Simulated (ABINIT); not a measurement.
# BaTiO3 (P4mm): the gap under hydrostatic strain

Aim: the gap of BaTiO3 (P4mm) under hydrostatic strain, by PBE and G0W0.

Calculated with ABINIT 10.8.3; PBE and many-body steps on it, plane waves.

**1. Starting point**

The structure is tetragonal, space group P4mm (No. 99). Conventional cell: a = 3.990 Å, b = 3.990 Å, c = 4.023 Å, α = 90.00°, β = 90.00°, γ = 90.00°. Nearest to Ba lie 12 O at 2.79 to 2.88 Å. Nearest to Ti lie 6 O at 1.85 to 2.17 Å. Nearest to O lie 2 Ti at 1.85 to 2.17 Å and 4 Ba at 2.82 Å. O has 2 Ti at 2.00 Å and 4 Ba at 2.79 to 2.88 Å nearest. Farther neighbours and most contacts between anions are not listed.

Structure file:

```cif
data_structure
_symmetry_space_group_name_H-M 'P4mm'
_symmetry_Int_Tables_number 99
_cell_length_a 3.9905
_cell_length_b 3.9905
_cell_length_c 4.0230
_cell_angle_alpha 90.000
_cell_angle_beta 90.000
_cell_angle_gamma 90.000
_cell_volume 64.06
loop_
_atom_site_label
_atom_site_type_symbol
_atom_site_symmetry_multiplicity
_atom_site_Wyckoff_symbol
_atom_site_fract_x
_atom_site_fract_y
_atom_site_fract_z
_atom_site_occupancy
Ba1 Ba 1 a 0.00000 0.00000 0.00426 1
Ti1 Ti 1 b 0.50000 0.50000 0.51887 1
O1 O 1 b 0.50000 0.50000 0.97843 1
O2 O 2 c 0.50000 0.00000 0.48772 1
```

Geometry: measured (diffraction), ions relaxed with PBE. The runs that relaxed it are not among those shown. Spin-orbit coupling is left out unless a step names it.

**2. Ground state**

This step: ABINIT 10.8.3; DFT, PBE, plane waves, norm-conserving pseudopotentials.

The ground-state density comes first.

File run.abi:

```
acell 3*1.0 Angstrom
rprim 
  3.990480000000 0.000000000000 0.000000000000
  0.000000000000 3.990480000000 0.000000000000
  0.000000000000 0.000000000000 4.023030000000
ntypat 3
znucl 56 22 8
natom 5
typat 1 2 3 3 3
xred 
  0.000000000000 -0.000000000000 0.004255102276
  0.500000000000 0.500000000000 0.518866167442
  0.500000000000 0.500000000000 0.978431762532
  0.500000000000 -0.000000000000 0.487723483875
  0.000000000000 0.500000000000 0.487723483875
pp_dirpath "pseudos"
pseudos "Ba.upf, Ti.upf, O.upf"
ecut 38
ngkpt 6 6 6
nshiftk 1
shiftk 0 0 0
kptopt 1
chksymbreak 0
nband 26
occopt 1
tolvrs 1e-10
nstep 60
prtwf 0
optforces 0
optstress 0
indata_prefix "in"
outdata_prefix "out"
tmpdata_prefix "tmp"
```

Run with:

```bash
OMP_NUM_THREADS=1 mpirun -n 8 abinit run.abi > log
```

Numbers of over 12 decimals in the logs are rounded to 6 here.

What it wrote:

```text
.Version 10.8.3 of ABINIT. v10.8.2 released Aug 2026.

 Symmetries : space group P4 m m (# 99); Bravais tP (primitive tetrag.)
================================================================================
 Values of the parameters that define the memory need of the present run
     intxc =       0    ionmov =       0      iscf =       7    lmnmax =       6
     lnmax =       6     mgfft =      45  mpssoang =       3    mqgrid =    3001
     natom =       5  nloc_mem =       1    nspden =       1   nspinor =       1
[...]
psp_core            :  5.55329650225250E+00
local_psp           : -1.00760179521486E+02
non_local_psp       : -3.30419671796886E+00
total_energy        : -1.37385943254457E+02
total_energy_eV     : -3.73846196666547E+03
band_energy         : -1.05753324816335E+01

== END DATASET(S) ==============================================================
================================================================================

 -outvars: echo values of variables after computation  --------
           etotal     -1.3738594325E+02
            nband          26
             nkpt          40
          spgroup          99
 [... the other variables as echoed above ...]

 Calculation completed.
```

Wall time 1.7 min (8 MPI ranks of Arm Neoverse N1, shared host); peak memory 0.67 GiB.

Numbers from this step:

```yaml
total_energy: -3738.4620 eV
gap: 1.854 eV
k_of_the_valence_top: 0.5, 0.5, 0.5
k_of_the_conduction_bottom: 0, 0, 0
least_direct_gap: 2.203 eV
```

The gap is indirect, with the least direct gap 0.35 eV higher.

**3. Empty states on the mesh, 4×4×4 mesh, 132 bands**

The sums over transitions need many empty states on a uniform mesh; this step solves for them.

Edit run.abi of step 2 so:

```diff
@@ -18,3 +18,3 @@
 ecut 38
-ngkpt 6 6 6
+ngkpt 4 4 4
 nshiftk 1
@@ -23,9 +23,10 @@
 chksymbreak 0
-nband 26
+irdden 1
+istwfk *1
+nband 132
+prtvol 0
+optdriver 6
+gwr_task "HDIAGO"
+paral_kgb 0
 occopt 1
-tolvrs 1e-10
-nstep 60
-prtwf 0
-optforces 0
-optstress 0
 indata_prefix "in"
```

What it wrote:

```text
[banner, memory and clock lines left out]
.Version 10.8.3 of ABINIT. v10.8.2 released Aug 2026.

 Symmetries : space group P4 m m (# 99); Bravais tP (primitive tetrag.)
[... echo of the input left out ...]
== DATASET  1 ==================================================================
-   mpi_nproc: 8, omp_nthreads: 1 (-1 if OMP is not activated)

--- !DatasetInfo
iteration_state: {dtset: 1, }
dimensions: {natom: 5, nkpt: 18, mband: 132, nsppol: 1, nspinor: 1, nspden: 1, mpw: 4868, }
cutoff_energies: {ecut:  38.0, pawecutdg:  -1.0, }
[...]
Integrated=    4.0000E+01

 === KS gaps after direct diagonalization ===
 Indirect band gap semiconductor
 Fundamental gap:     1.854 (eV)
   VBM:     6.703 (eV) at k: [ 5.0000E-01,  5.0000E-01,  5.0000E-01]
   CBM:     8.557 (eV) at k: [ 0.0000E+00,  0.0000E+00,  0.0000E+00]
 Direct gap:         2.203 (eV) at k: [ 0.0000E+00,  0.0000E+00,  0.0000E+00]

== END DATASET(S) ==============================================================

 -outvars: echo values of variables after computation  --------
           etotal      0.0000000000E+00
            nband         132
             nkpt          18
          spgroup          99
 [... the other variables as echoed above ...]

 Calculation completed.
```

Run time: 12 min. Hardware: 8 MPI ranks; peak memory 10 GiB; 1.6 h of CPU time.

Numbers from this step:

| Quantity | Value |
| --- | --- |
| gap | 1.854 eV |
| k of the valence top | 0.5, 0.5, 0.5 |
| k of the conduction bottom | 0, 0, 0 |
| least direct gap | 2.203 eV |
| k points computed | 18 |
| lowest point of the top converged band, above the valence top | 69.3840 eV |

On this mesh the gap is 1.854 eV.

**4. Screening, 4×4×4 mesh, 124 bands, screening to 130.6 eV**

The RPA dielectric matrix is built and inverted for each q.

This step: RPA screening on PBE, plane waves, norm-conserving pseudopotentials.

Edit run.abi of step 3 so:

```diff
@@ -23,10 +23,11 @@
 chksymbreak 0
-irdden 1
 istwfk *1
-nband 132
-prtvol 0
-optdriver 6
-gwr_task "HDIAGO"
-paral_kgb 0
 occopt 1
+irdwfk 1
+optdriver 3
+nband 124
+ecuteps 4.8
+inclvkb 2
+awtr 1
+symchi 1
 indata_prefix "in"
```

What it wrote:

```text
.Version 10.8.3 of ABINIT. v10.8.2 released Aug 2026.

 Symmetries : space group P4 m m (# 99); Bravais tP (primitive tetrag.)
[... echo of the input left out ...]
== DATASET  1 ==================================================================
-   mpi_nproc: 8, omp_nthreads: 1 (-1 if OMP is not activated)

--- !DatasetInfo
iteration_state: {dtset: 1, }
dimensions: {natom: 5, nkpt: 18, mband: 124, nsppol: 1, nspinor: 1, nspden: 1, mpw: 4868, }
cutoff_energies: {ecut:  38.0, pawecutdg:  -1.0, }
[...]
--------------------------------------------------------------------------------
[... chi0 elements left out ...]
 For q-point:  0.000010 0.000020 0.000030
  dielectric constant =   5.8851
  dielectric constant without local fields =   6.4915

  Average fulfillment of the sum rule on Im[epsilon] for q-point    1 :     65.66  [%]
[... wings left out ...]
  q-point number  2        q = ( 0.250000, 0.000000, 0.000000) [r.l.u.]
--------------------------------------------------------------------------------
[... chi0 elements left out ...]
  Average fulfillment of the sum rule on Im[epsilon] for q-point    2 :     77.11  [%]

 [... 16 further q-points ...]
```

The job ended after 5 min (8 MPI ranks; peak memory 3.1 GiB).

This step gave:

- ε∞ with local fields, on this mesh, along the program's q direction: 5.885
- the same without local fields: 6.492
- plasma frequency: 29.34 eV
- plane waves in the screening matrix: 203

Local fields lower ε∞ by 9 %. On a Γ-centred mesh this coarse the value itself is usually too large, while a short band sum pulls it down.

**5. G0W0, strain +0 %**

The self-energy is evaluated for the states that the input lists, and the levels follow from it, in one-shot runs by the linearised quasiparticle equation.

This step: G0W0 on PBE, plane waves, norm-conserving pseudopotentials.

Edit run.abi of step 4 so:

```diff
@@ -26,8 +26,17 @@
 irdwfk 1
-optdriver 3
+optdriver 4
 nband 124
+gwcalctyp 0
+ecutsigx 38
+symsigma 1
+nkptgw 2
+kptgw 
+  0.5000000000 0.5000000000 0.5000000000
+  0.0000000000 0.0000000000 0.0000000000
+bdgw 
+  18 23
+  19 23
 ecuteps 4.8
-inclvkb 2
-awtr 1
-symchi 1
+irdscr 1
+ppmodel 1
 indata_prefix "in"
```

What it wrote:

```text
.Version 10.8.3 of ABINIT. v10.8.2 released Aug 2026.

 Symmetries : space group P4 m m (# 99); Bravais tP (primitive tetrag.)
[... echo of the input left out ...]
== DATASET  1 ==================================================================
-   mpi_nproc: 8, omp_nthreads: 1 (-1 if OMP is not activated)

--- !DatasetInfo
iteration_state: {dtset: 1, }
dimensions: {natom: 5, nkpt: 18, mband: 124, nsppol: 1, nspinor: 1, nspden: 1, mpw: 4868, }
cutoff_energies: {ecut:  38.0, pawecutdg:  -1.0, }
electrons: {nelect:   4.00000000E+01, charge:   0.00000000E+00, occopt:   1.00000000E+00, tsmear:   1.00000000E-02, }

 SIGMA: Calculation of the GW corrections

 Based on a program developped by R.W. Godby, V. Olevano, G. Onida, and L. Reining.
 Incorporated in ABINIT by V. Olevano, G.-M. Rignanese, and M. Torrent.
.Using double precision arithmetic ; gwpc =  8

[... cell and pseudopotentials left out ...]
--------------------------------------------------------------------------------

 ==== K-mesh for the wavefunctions ====
 Number of points in the irreducible wedge :    18
[... list of points left out ...]
 Together with  8 symmetry operations and time-reversal symmetry
 yields    64 points in the full Brillouin Zone.

 ==== Q-mesh for screening function ====
 Number of points in the irreducible wedge :    18
[... list of points left out ...]
 Together with  8 symmetry operations and time-reversal symmetry
 yields    64 points in the full Brillouin Zone.

 vcoul_init : cutoff-mode = AUXILIARY_FUNCTION
 q-points for optical limit:   1
     1)      0.000010    0.000020    0.000030
 setmesh: FFT mesh size selected  =    45x   45x   45
          total number of points  =        91125

 Number of electrons calculated from density =   40.0000; Expected =   40.0000
 average of density, n =  0.092525
 r_s =    1.3716
 omega_plasma =   29.3417 [eV]

 === KS Band Gaps ===
  >>>> For spin  1
   Minimum direct gap =   2.2034 [eV], located at k-point      :   0.0000  0.0000  0.0000
   Fundamental gap    =   1.8540 [eV], Top of valence bands at :   0.5000  0.5000  0.5000
                                       Bottom of conduction at :   0.0000  0.0000  0.0000
 SIGMA fundamental parameters:
 PLASMON POLE MODEL  1
 number of plane-waves for SigmaX                 4865
 number of plane-waves for SigmaC and W            203
 number of plane-waves for wavefunctions          4865
 number of bands                                   124
 number of independent spin polarizations            1
 number of spinorial components                      1
 number of k-points in IBZ                          18
 number of q-points in IBZ                          18
 number of symmetry operations                       8
 number of k-points in BZ                           64
 number of q-points in BZ                           64
 number of frequencies for dSigma/dE                 9
 frequency step for dSigma/dE [eV]                0.25
 number of omega for Sigma on real axis              0
 max omega for Sigma on real axis  [eV]           0.00
 zcut for avoiding poles [eV]                     0.10

 EPSILON^-1 parameters (SCR file):
 dimension of the eps^-1 matrix on file            203
 dimension of the eps^-1 matrix used               203
 number of plane-waves for wavefunctions          4865
 number of bands                                   124
 number of q-points in IBZ                          18
 number of frequencies                               2
 number of real frequencies                          1
 number of imag frequencies                          1

 matrix elements of self-energy operator (all in [eV])

 Perturbative Calculation

--- !SelfEnergy_ee
iteration_state: {dtset: 1, }
kpoint     : [   0.500,    0.500,    0.500, ]
spin       : 1
KS_gap     :    4.256
QP_gap     :    6.102
Delta_QP_KS:    1.846
data: !SigmaeeData |
     Band     E0 <VxcDFT>   SigX SigC(E0)      Z dSigC/dE  Sig(E)    E-E0       E
       18   6.550 -19.965 -24.996   5.019   0.766  -0.305 -19.974  -0.010   6.541
       19   6.550 -19.965 -24.996   5.019   0.766  -0.305 -19.974  -0.010   6.541
       20   6.703 -20.007 -25.050   5.068   0.765  -0.307 -19.988   0.018   6.722
[...]
--- !SelfEnergy_ee
iteration_state: {dtset: 1, }
kpoint     : [   0.000,    0.000,    0.000, ]
spin       : 1
KS_gap     :    2.203
QP_gap     :    3.723
Delta_QP_KS:    1.519
data: !SigmaeeData |
     Band     E0 <VxcDFT>   SigX SigC(E0)      Z dSigC/dE  Sig(E)    E-E0       E
[...]
22   8.883 -19.050 -12.028  -5.039   0.780  -0.283 -17.504   1.546  10.430
       23   8.883 -19.050 -12.028  -5.039   0.780  -0.283 -17.504   1.546  10.430

== END DATASET(S) ==============================================================
================================================================================

 -outvars: echo values of variables after computation  --------
           etotal      0.0000000000E+00
            nband         124
             nkpt          18
          spgroup          99
 [... the other variables as echoed above ...]

 Calculation completed.
```

It took 23 s on 8 MPI ranks; peak memory 2.1 GiB; 3.1 min of CPU time.

Numbers from this step:

```yaml
g0w0_gap_on_the_points_computed: 3.362 eV
starting_gap_on_the_mesh: 1.854 eV
k_of_the_valence_top: 0.5, 0.5, 0.5
k_of_the_conduction_bottom: 0, 0, 0
z_at_the_valence_top: 0.765
z_at_the_conduction_bottom: 0.781
least_direct_g0w0_gap_on_the_computed_points: 3.722 eV
```

The gap on the mesh goes from 1.85 eV to 3.36 eV, a correction of +1.51 eV.

**6. G0W0, strain -1 %**

The cell differs from the one that the last finished run ended in (a 3.990 → 3.951 Å, b 3.990 → 3.951 Å, c 4.023 → 3.983 Å).

File run.abi:

```
acell 3*1.0 Angstrom
rprim 
  3.950575200000 0.000000000000 0.000000000000
  0.000000000000 3.950575200000 0.000000000000
  0.000000000000 0.000000000000 3.982799700000
ntypat 3
znucl 56 22 8
natom 5
typat 1 2 3 3 3
xred 
  -0.000000000000 0.000000000000 0.001690750320
  0.500000000000 0.500000000000 0.513908846978
  0.500000000000 0.500000000000 0.983392053797
  0.500000000000 0.000000000000 0.489004174453
  -0.000000000000 0.500000000000 0.489004174453
pp_dirpath "pseudos"
pseudos "Ba.upf, Ti.upf, O.upf"
ecut 38
ngkpt 4 4 4
nshiftk 1
shiftk 0 0 0
kptopt 1
chksymbreak 0
istwfk *1
occopt 1
irdwfk 1
optdriver 4
nband 120
gwcalctyp 0
ecutsigx 38
symsigma 1
nkptgw 2
kptgw 
  0.5000000000 0.5000000000 0.5000000000
  0.0000000000 0.0000000000 0.0000000000
bdgw 
  18 22
  19 23
ecuteps 4.8
irdscr 1
ppmodel 1
indata_prefix "in"
outdata_prefix "out"
tmpdata_prefix "tmp"
```

What it wrote:

```text
.Version 10.8.3 of ABINIT. v10.8.2 released Aug 2026.

 Symmetries : space group P4 m m (# 99); Bravais tP (primitive tetrag.)
[... echo of the input left out ...]
== DATASET  1 ==================================================================
-   mpi_nproc: 8, omp_nthreads: 1 (-1 if OMP is not activated)

--- !DatasetInfo
iteration_state: {dtset: 1, }
dimensions: {natom: 5, nkpt: 18, mband: 120, nsppol: 1, nspinor: 1, nspden: 1, mpw: 4716, }
cutoff_energies: {ecut:  38.0, pawecutdg:  -1.0, }
[...]
Band     E0 <VxcDFT>   SigX SigC(E0)      Z dSigC/dE  Sig(E)    E-E0       E
[...]
22   9.105 -18.947 -11.877  -5.109   0.783  -0.278 -17.412   1.535  10.641
       23   9.105 -18.947 -11.877  -5.109   0.783  -0.278 -17.412   1.535  10.641

== END DATASET(S) ==============================================================
================================================================================

 -outvars: echo values of variables after computation  --------
           etotal      0.0000000000E+00
            nband         120
             nkpt          18
          spgroup          99
 [... the other variables as echoed above ...]

 Calculation completed.
```

Wall time 22 s (8 MPI ranks); peak memory 1.9 GiB.

Numbers from this step:

* G0W0 gap on the points computed: 3.396 eV
* starting gap on the mesh: 1.895 eV
* k of the valence top: 0.5, 0.5, 0.5
* k of the conduction bottom: 0, 0, 0
* least direct G0W0 gap on the computed points: 3.662 eV

The gap on the mesh goes from 1.89 eV to 3.40 eV, a correction of +1.50 eV.

Ground state, empty states and screening of this cell were made anew, as for the first cell; those steps are not shown. Geometry: measured (diffraction), hydrostatic strain, ions relaxed with PBE.

**7. G0W0, strain +1 %**

The cell differs from the one that the last finished run ended in (a 3.951 → 4.030 Å, b 3.951 → 4.030 Å, c 3.983 → 4.063 Å).

File run.abi:

```
acell 3*1.0 Angstrom
rprim 
  4.030384800000 0.000000000000 0.000000000000
  0.000000000000 4.030384800000 0.000000000000
  0.000000000000 0.000000000000 4.063260300000
ntypat 3
znucl 56 22 8
natom 5
typat 1 2 3 3 3
xred 
  -0.000000000000 0.000000000000 0.006900191529
  0.500000000000 0.500000000000 0.522924631163
  0.500000000000 0.500000000000 0.973571930135
  0.500000000000 0.000000000000 0.486801623586
  -0.000000000000 0.500000000000 0.486801623586
pp_dirpath "pseudos"
pseudos "Ba.upf, Ti.upf, O.upf"
ecut 38
ngkpt 4 4 4
nshiftk 1
shiftk 0 0 0
kptopt 1
chksymbreak 0
istwfk *1
occopt 1
irdwfk 1
optdriver 4
nband 127
gwcalctyp 0
ecutsigx 38
symsigma 1
nkptgw 2
kptgw 
  0.5000000000 0.5000000000 0.5000000000
  0.0000000000 0.0000000000 0.0000000000
bdgw 
  18 23
  19 23
ecuteps 4.8
irdscr 1
ppmodel 1
indata_prefix "in"
outdata_prefix "out"
tmpdata_prefix "tmp"
```

What it wrote:

```text
.Version 10.8.3 of ABINIT. v10.8.2 released Aug 2026.

 Symmetries : space group P4 m m (# 99); Bravais tP (primitive tetrag.)
[... echo of the input left out ...]
== DATASET  1 ==================================================================
-   mpi_nproc: 8, omp_nthreads: 1 (-1 if OMP is not activated)

--- !DatasetInfo
iteration_state: {dtset: 1, }
dimensions: {natom: 5, nkpt: 18, mband: 127, nsppol: 1, nspinor: 1, nspden: 1, mpw: 5012, }
cutoff_energies: {ecut:  38.0, pawecutdg:  -1.0, }
[...]
Band     E0 <VxcDFT>   SigX SigC(E0)      Z dSigC/dE  Sig(E)    E-E0       E
[...]
22   8.665 -19.139 -12.132  -4.990   0.775  -0.290 -17.575   1.564  10.229
       23   8.665 -19.139 -12.132  -4.990   0.775  -0.290 -17.575   1.564  10.229

== END DATASET(S) ==============================================================
================================================================================

 -outvars: echo values of variables after computation  --------
           etotal      0.0000000000E+00
            nband         127
             nkpt          18
          spgroup          99
 [... the other variables as echoed above ...]

 Calculation completed.
```

It took 27 s on 8 MPI ranks; peak memory 2.3 GiB.

Numbers from this step:

```yaml
g0w0_gap_on_the_points_computed: 3.319 eV
starting_gap_on_the_mesh: 1.815 eV
k_of_the_valence_top: 0.5, 0.5, 0.5
k_of_the_conduction_bottom: 0, 0, 0
least_direct_g0w0_gap_on_the_computed_points: 3.75 eV
```

The gap on the mesh goes from 1.81 eV to 3.32 eV, a correction of +1.50 eV.

Again on this cell's own states.

[end of part 1 of 2]

[Paths, hosts, dates, memory and timing lines, banners, echoed tables and standing remarks are left out of the program output.]

[Logs are printed without paths, hosts, clocks, repeated set-up lines and the standing remarks that a program may print on its own settings, such as how far it seeks lower states.]

[Runs of the session that timed out or met a known fault of the program may be left out.]

[Hosts, paths, dates, database ids (printed as entryN), source tags and the programs' standing remarks are cut or masked in the printed files.]

[G0W0 gaps are taken among the corrected bands and points alone; a level outside them can change the order at an edge.]

[Where the unnamed code stands beside ABINIT at settings called matched, ABINIT's density can come from a denser mesh and the files from another edition; pairs whose starting gaps differed by over 0.03 eV were left out, so agreement reads better than it is.]
